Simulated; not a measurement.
Computed results, one entry a study.

**Ag(111) / 5.0 Å vacuum / Ti(0001) under bias**

The cell holds 22 atoms: 11 Ag and 11 Ti. Its edges and angles: a = 2.889 Å, b = 2.889 Å, c = 67.015 Å, α = 90.0°, β = 90.0°, γ = 120.0°. It derives from Ag and Ti. Regions: left lead, 11 atoms (11 Ag); right lead, 11 atoms (11 Ti). Vacuum lies along c.

| Item | Value |
| --- | --- |
| method | plane-wave DFT, LDA, PAW files; density and current solved under bias between two reservoirs (Landauer), atoms on ideal sites (and 1 further level or step) |
| program | unnamed code |
| settings of one run | cutoff 420 eV, 8×8×1 k-mesh, Fermi-Dirac occupations, smearing width 0.1 eV, left face Ag(111), right face Ti(0001), gap 5 A, plane to plane |
| cost | 1 run, 13 min in all on 4 threads of Arm Neoverse V1, shared host (the runs of this entry) |
| notes | The program’s warnings: xc potential rough in thin density. The conductance at 0 V is 0.77 times I/V at 0.3 V: the 0 V transmission averaged over the window of ±0.15 eV, 0.098, gives about that, though the curve under bias need not be the same point by point. |
| conductance at 0 V | 9.0e13 S/m² |
| current density at -0.6 V | -8.39e13 A/m² |
| current density at -0.3 V | -3.82e13 A/m² |
| current density at 0.3 V | 3.54e13 A/m² |
| current density at 0.6 V | 7.17e13 A/m² |
| voltage drop at 0.6 V | 0.550 V |

The junction passes 7.2e13 A/m² at 0.6 V and has a conductance of 9.0e13 S/m² at 0 V. With 0.084 G0 per surface cell the junction lies between tunnelling and contact.

[Hosts, paths, dates, database ids (printed as entryN), source tags and the programs' standing remarks are cut or masked in the printed files.]
